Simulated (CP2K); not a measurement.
# Inner-shell spectrum of 2-methylpyrrole, part 2 of 2

Aim: the absorption lines of gas-phase 2-methylpyrrole (N K edge), atom by atom, and how they depend on functional, basis and the core-level correction.

CP2K 2026.2; core excitations of 2-methylpyrrole by linear-response TDDFT with core-valence separation.

So far. Step 4 (GW2X correction, N K edge): Against PBEh(45%) in aug-cc-pVDZ, the leading line moves by +4.77 eV, to 403.09 eV. Step 5 (Another functional, N K edge): Against PBEh(45%) in aug-cc-pVDZ, the leading line moves by -7.08 eV, to 391.24 eV; the strength of N6's goes from 0.0325 to 0.0248. The next line of N6 over the strength cut lies 0.13 eV higher, against 0.59.

## (6) Another basis, N K edge

Level of this step: core excitations by linear-response TDDFT with core-valence separation, all-electron GAPW, PBEh(45%) (CP2K).

Changed: basis from aug-cc-pVDZ to 6-31G*.

File run.inp:

```
&GLOBAL
  PROJECT mol
  RUN_TYPE ENERGY
  PRINT_LEVEL LOW
  PREFERRED_DIAG_LIBRARY SCALAPACK
&END GLOBAL
&FORCE_EVAL
  &DFT
    BASIS_SET_FILE_NAME EMSL_BASIS_SETS
    POTENTIAL_FILE_NAME POTENTIAL
    AUTO_BASIS RI_XAS MEDIUM
    CHARGE 0
    &MGRID
      CUTOFF 300
      REL_CUTOFF 50
      NGRIDS 5
    &END MGRID
    &QS
      METHOD GAPW
    &END QS
    &POISSON
      PERIODIC NONE
      PSOLVER WAVELET
    &END POISSON
    &SCF
      SCF_GUESS ATOMIC
      EPS_SCF 1.0E-07
      MAX_SCF 60
    &END SCF
    &XC
      &XC_FUNCTIONAL
        &HYB_GGA_XC_PBEH
          _BETA 0.45
        &END HYB_GGA_XC_PBEH
      &END XC_FUNCTIONAL
      &HF
        FRACTION 0.45
        &MEMORY
          MAX_MEMORY 4800
        &END MEMORY
      &END HF
    &END XC
    &XAS_TDP
      &DONOR_STATES
        DEFINE_EXCITED BY_INDEX
        ATOM_LIST 6
        STATE_TYPES 1s
        N_SEARCH 6
        LOCALIZE
      &END DONOR_STATES
      TAMM_DANCOFF T
      N_EXCITED 30
      GRID N 150 200
      &KERNEL
        RI_REGION 3
        &XC_FUNCTIONAL
          &HYB_GGA_XC_PBEH
            _BETA 0.45
          &END HYB_GGA_XC_PBEH
        &END XC_FUNCTIONAL
        &EXACT_EXCHANGE
          FRACTION 0.45
        &END EXACT_EXCHANGE
      &END KERNEL
    &END XAS_TDP
    &LOCALIZE
    &END LOCALIZE
  &END DFT
  &SUBSYS
    &CELL
      ABC 13 13 13
      PERIODIC NONE
    &END CELL
    &TOPOLOGY
      &CENTER_COORDINATES
      &END CENTER_COORDINATES
    &END TOPOLOGY
    &COORD
      C     1.651343   -0.481259    0.895840
      C     0.405330   -0.137476    0.147331
      C     0.040272   -0.363052   -1.171511
      C    -1.269558    0.169738   -1.366131
      C    -1.678539    0.710357   -0.161777
      N    -0.654493    0.516427    0.746558
      H     2.163678    0.412102    1.286147
      H     2.352001   -0.998689    0.229907
      H     1.453316   -1.148097    1.749844
      H     0.655884   -0.863988   -1.911644
      H    -1.847368    0.161019   -2.284156
      H    -2.595913    1.210894    0.124824
      H    -0.675951    0.812023    1.714767
    &END COORD
    &KIND C
      BASIS_SET 6-31G*
      POTENTIAL ALL
    &END KIND
    &KIND N
      BASIS_SET 6-31G*
      POTENTIAL ALL
    &END KIND
    &KIND H
      BASIS_SET 6-31G*
      POTENTIAL ALL
    &END KIND
  &END SUBSYS
&END FORCE_EVAL
```

Command:

```bash
OMP_NUM_THREADS=2 cp2k.psmp -i run.inp -o run.out
```

Numbers of over 12 decimals in the logs are rounded to 6 here.

Log:

```text
 [... SCF ...]
 Total energy:                                              -249.211274
 [...]
  # Start of calculations for donor state of type 1s for atom   6 of kind N
    The following localized MO(s) have been associated with the donor state(s)
    based on the overlap with the components of a minimal STO basis:
                                             Spin   MO index     overlap(sum)
                                                1          1          0.99740
    The next best overlap for spin 1 is 0.00000 for MO with index    1
    Mulliken population analysis retricted to the associated MO(s) yields:
                                                  Spin  MO index     charge
                                                     1         1      0.998
    Calculations done:
    First singlet XAS excitation energy (eV):                398.453127
  !===========================================================================!
  !     End of TDDFPT driven X-rays absorption spectroscopy calculations      !
  !===========================================================================!
 ENERGY| Total FORCE_EVAL ( QS ) energy [hartree]           -249.211274
```

Wall time 34 s (2 threads of Arm Neoverse V2, shared host); peak memory 1.2 GiB.

Against PBEh(45%) in aug-cc-pVDZ, the leading line moves by +0.13 eV, to 398.45 eV. The next line of N6 over the strength cut lies 1.30 eV higher, against 0.59.

```
                    atom  energy (eV)  states  strength, one atom
N6 (bonded to 2 C and H)       398.45       1              0.0313
                               399.75       1              0.0256
                               402.97       1              0.0103
                               403.42       1              0.0275
```

## (7) Another input, N K edge

In this try the input is made faulty on purpose, to show what that does.

File run.inp:

```
&GLOBAL
  PROJECT mol
  RUN_TYPE ENERGY
  PRINT_LEVEL LOW
  PREFERRED_DIAG_LIBRARY SCALAPACK
&END GLOBAL
&FORCE_EVAL
  &DFT
    BASIS_SET_FILE_NAME EMSL_BASIS_SETS
    POTENTIAL_FILE_NAME POTENTIAL
    AUTO_BASIS RI_XAS MEDIUM
    CHARGE 0
    &MGRID
      CUTOFF 300
      REL_CUTOFF 50
      NGRIDS 5
    &END MGRID
    &QS
      METHOD GAPW
    &END QS
    &POISSON
      PERIODIC NONE
      PSOLVER WAVELET
    &END POISSON
    &SCF
      SCF_GUESS ATOMIC
      EPS_SCF 1.0E-07
      MAX_SCF 3
    &END SCF
    &XC
      &XC_FUNCTIONAL
        &HYB_GGA_XC_PBEH
          _BETA 0.45
        &END HYB_GGA_XC_PBEH
      &END XC_FUNCTIONAL
      &HF
        FRACTION 0.45
        &MEMORY
          MAX_MEMORY 4800
        &END MEMORY
      &END HF
    &END XC
    &XAS_TDP
      &DONOR_STATES
        DEFINE_EXCITED BY_INDEX
        ATOM_LIST 6
        STATE_TYPES 1s
        N_SEARCH 6
        LOCALIZE
      &END DONOR_STATES
      TAMM_DANCOFF T
      N_EXCITED 30
      GRID N 150 200
      &KERNEL
        RI_REGION 3
        &XC_FUNCTIONAL
          &HYB_GGA_XC_PBEH
            _BETA 0.45
          &END HYB_GGA_XC_PBEH
        &END XC_FUNCTIONAL
        &EXACT_EXCHANGE
          FRACTION 0.45
        &END EXACT_EXCHANGE
      &END KERNEL
    &END XAS_TDP
    &LOCALIZE
    &END LOCALIZE
  &END DFT
  &SUBSYS
    &CELL
      ABC 13 13 13
      PERIODIC NONE
    &END CELL
    &TOPOLOGY
      &CENTER_COORDINATES
      &END CENTER_COORDINATES
    &END TOPOLOGY
    &COORD
      C     1.651343   -0.481259    0.895840
      C     0.405330   -0.137476    0.147331
      C     0.040272   -0.363052   -1.171511
      C    -1.269558    0.169738   -1.366131
      C    -1.678539    0.710357   -0.161777
      N    -0.654493    0.516427    0.746558
      H     2.163678    0.412102    1.286147
      H     2.352001   -0.998689    0.229907
      H     1.453316   -1.148097    1.749844
      H     0.655884   -0.863988   -1.911644
      H    -1.847368    0.161019   -2.284156
      H    -2.595913    1.210894    0.124824
      H    -0.675951    0.812023    1.714767
    &END COORD
    &KIND C
      BASIS_SET aug-cc-pVDZ
      POTENTIAL ALL
    &END KIND
    &KIND N
      BASIS_SET aug-cc-pVDZ
      POTENTIAL ALL
    &END KIND
    &KIND H
      BASIS_SET aug-cc-pVDZ
      POTENTIAL ALL
    &END KIND
  &END SUBSYS
&END FORCE_EVAL
```

Log:

```text
[banner, memory and clock lines left out]
 [... set-up lines ...]
 [... banner ...]
 TOTAL NUMBERS AND MAXIMUM NUMBERS
  Total number of            - Atomic kinds:                                   3
                             - Atoms:                                         13
                             - Shell sets:                                    83
                             - Shells:                                        89
                             - Primitive Cartesian functions:                151
                             - Cartesian basis functions:                    213
                             - Spherical basis functions:                    201
  Maximum angular momentum of the orbital basis functions:                     2
 SCF PARAMETERS         Density guess:                                    ATOMIC
                        max_scf:                                               3
                        max_scf_history:                                       0
                        max_diis:                                              4
                        eps_scf:                                        1.00E-07
                        eps_scf_history:                                0.00E+00
                        eps_diis:                                       1.00E-01
                        eps_eigval:                                     1.00E-05
                        level_shift [a.u.]:                             0.000000
                        Mixing method:                           DIRECT_P_MIXING
                        No outer SCF
 Extrapolation method: initial_guess
 Number of electrons:                                                         44
 Number of occupied orbitals:                                                 22
 Number of molecular orbitals:                                                22
 Number of orbital functions:                                                201
 Number of independent orbital functions:                                    201
 SCF WAVEFUNCTION OPTIMIZATION
  Step     Update method      Time    Convergence         Total energy    Change
     1 P_Mix/Diag. 0.40E+00   15.1     1.60450243      -251.2220163656 -2.51E+02
     2 P_Mix/Diag. 0.40E+00    3.3     0.93554623      -250.1918420573  1.03E+00
     3 P_Mix/Diag. 0.40E+00    3.2     0.57109690      -249.7233321904  4.69E-01
  Leaving inner SCF loop after reaching     3 steps.
  Electronic density on regular grids:        -32.8362107517       11.1637892483
  Core density on regular grids:               44.0000000000       -0.0000000000
  Hard and soft densities (Lebedev):         -265.5545754904     -254.3907859968
  Total Rho_soft + Rho1_hard - Rho1_soft      -44.0000002452
  Total charge density (r-space):              -0.0000002452
  Total Rho_soft + Rho0_soft (g-space):        -0.0000003125
  Overlap energy of the core charge distribution:               9.4121e-06
  Self energy of the core charge distribution:               -203.236628
  Core Hamiltonian energy:                                    -41.832866
  Hartree energy:                                              80.382948
  Exchange-correlation energy:                                 -8.295437
  Hartree-Fock Exchange energy:                               -15.650984
  GAPW| Exc from hard and soft atomic rho1:                   -12.213192
  GAPW| local Eh = 1 center integrals:                        -48.877184
  Total energy:                                              -249.723332
 *******************************************************************************
 *   ___                                                                       *
 *  /   \                                                                      *
 * [ABORT]                                                                     *
 *  \___/     SCF run NOT converged. To continue the calculation regardless,   *
 *    |             please set the keyword IGNORE_CONVERGENCE_FAILURE.         *
 *  O/|                                                                        *
 * /| |                                                                        *
 * / \                                                            qs_scf.F:702 *
 *******************************************************************************
```

Elapsed: 24 s, on 2 threads; peak memory 1.9 GiB.

The run stopped without converging, so none of its numbers is a property of the system.

The fault put into the input: the SCF is cut at three steps.

## (8) The N K edge level by level

```
           level  exact exchange (%)  N6 (eV)
            PBE0                  25   391.24
       PBEh(45%)                  45   398.32
PBEh(45%) + GW2X                  45   403.09
```

Leading lines.

## (9) Summary of results

| Item | Value |
| --- | --- |
| N 1s ionisation energy, PBEh(45%) + GW2X | N6 406.31 eV |
| N K edge, leading lines, PBEh(45%) + GW2X | N6 403.09 eV |

In words: At the N K edge the leading line of N6 moves from 391.2 eV (PBE0) to 398.3 eV (PBEh(45%)); with GW2X it lies at 403.1 eV (PBEh(45%)). Lines are vertical, at one geometry, with no vibrational structure. GW2X ionisation energies and lines can be off by 1 to 2 eV either way, and a good line position may hide errors that cancel. These values hold no scalar relativity, about 0.2 eV for N 1s. Rydberg lines, and the discretised continuum above threshold, depend on the basis and the box.

[Banner, clock and machine lines of the logs are left out without a mark of their own.]

[Logs are printed without paths, hosts, clocks, repeated set-up lines and the standing remarks that a program may print on its own settings, such as how far it seeks lower states.]

[Hosts, paths, dates, database ids (printed as entryN), source tags and the programs' standing remarks are cut or masked in the printed files.]
